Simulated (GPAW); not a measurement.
## H2 in line between two Mo chains: current against bias, fitted and tested on a withheld row

System: H2 in line between two Mo chains, 16 Mo and 2 H in the cell. Cell as run: a = 9.000, b = 9.000, c = 37.363 Å, angles 90.0, 90.0, 90.0°, 18 atoms. From the study “H2 in line between two Mo chains: relaxation, then transmission at several levels”.

Method: GPAW LCAO, PAW setups; relaxation of the junction within the symmetry of its start, lead ends held; GPAW LCAO, PAW setups; Landauer transmission from Green's functions with principal layers (ASE), zero bias (GPAW 26.7.0). Settings shared by all rows: DZP basis, PBE, grid spacing 0.2 Å, smearing width 0.1 eV, energies (-2, 2, 0.025) eV, broadening 0.0001 eV, 1×1×2 SCF mesh, 10 k-points along the leads, period 11.25 Å, temperature 300 K. The leads kept an estimated spacing and the cell its length, so the junction may be under some tension or compression. The geometry comes from the orbital basis, which tends to overbind, and kept the symmetry of the start, so a structure of lower symmetry may lie lower. The run had no spin polarisation, so a magnetic state, which chains and small molecules with open shells often have, wasn't tested. The currents use the zero-bias T(E) throughout, which holds only while the bias is small against the distance to the nearest feature.

Current through one cell, from the zero-bias transmission. not self-consistent under bias; the bias window is split evenly.

Results; the value marked ? is withheld:

```
bias (V)  current (μA)
     0.1           8.2
     0.2          16.4
     0.5             ?
       1          80.8
     1.5         119.5
       2         157.4
```

**Question.** Choose a law, fit it, and give the withheld current (bias = 0.5 V).

**Law.** With a transmission fixed at zero bias and a window split evenly, the current is odd in the bias: the first term is the conductance and the next ones follow the change of the transmission across the window. In symbols, I = c1 V + c3 V³ + c5 V⁵, with current in μA.

**Fit.** Least squares on 5 rows gives c1 = 81.991, c3 = -1.3057 and c5 = 0.12074.

```
bias (V)  computed     fit  computed − fit
     0.1       8.2    8.20            0.00
     0.2      16.4   16.39            0.01
       1      80.8   80.81           -0.01
     1.5     119.5  119.50            0.00
       2     157.4  157.40            0.00
```

In this fit the linear term is a conductance of 1.06 G₀ (G₀ = 77.48 μS).

**Prediction.** At bias = 0.5 V the law predicts 40.84 μA. The computed value is 40.9 μA, within one unit of its last digit of the prediction. The row lies between fitted rows, so this is an interpolation. The miss is of the size of the rounding of the printed values.

The run (GPAW, transmission, PBE, LCAO, Mo8H, 18 atoms, k-mesh 1×1×2, basis dzp, transverse mesh 1×1) took 5.2 min on 1 thread of Arm Neoverse V1, shared host.

[Logs are printed without paths, hosts, clocks, repeated set-up lines and the standing remarks that a program may print on its own settings, such as how far it seeks lower states.]

[Hosts, paths, dates, database ids (printed as entryN), source tags and the programs' standing remarks are cut or masked in the printed files.]
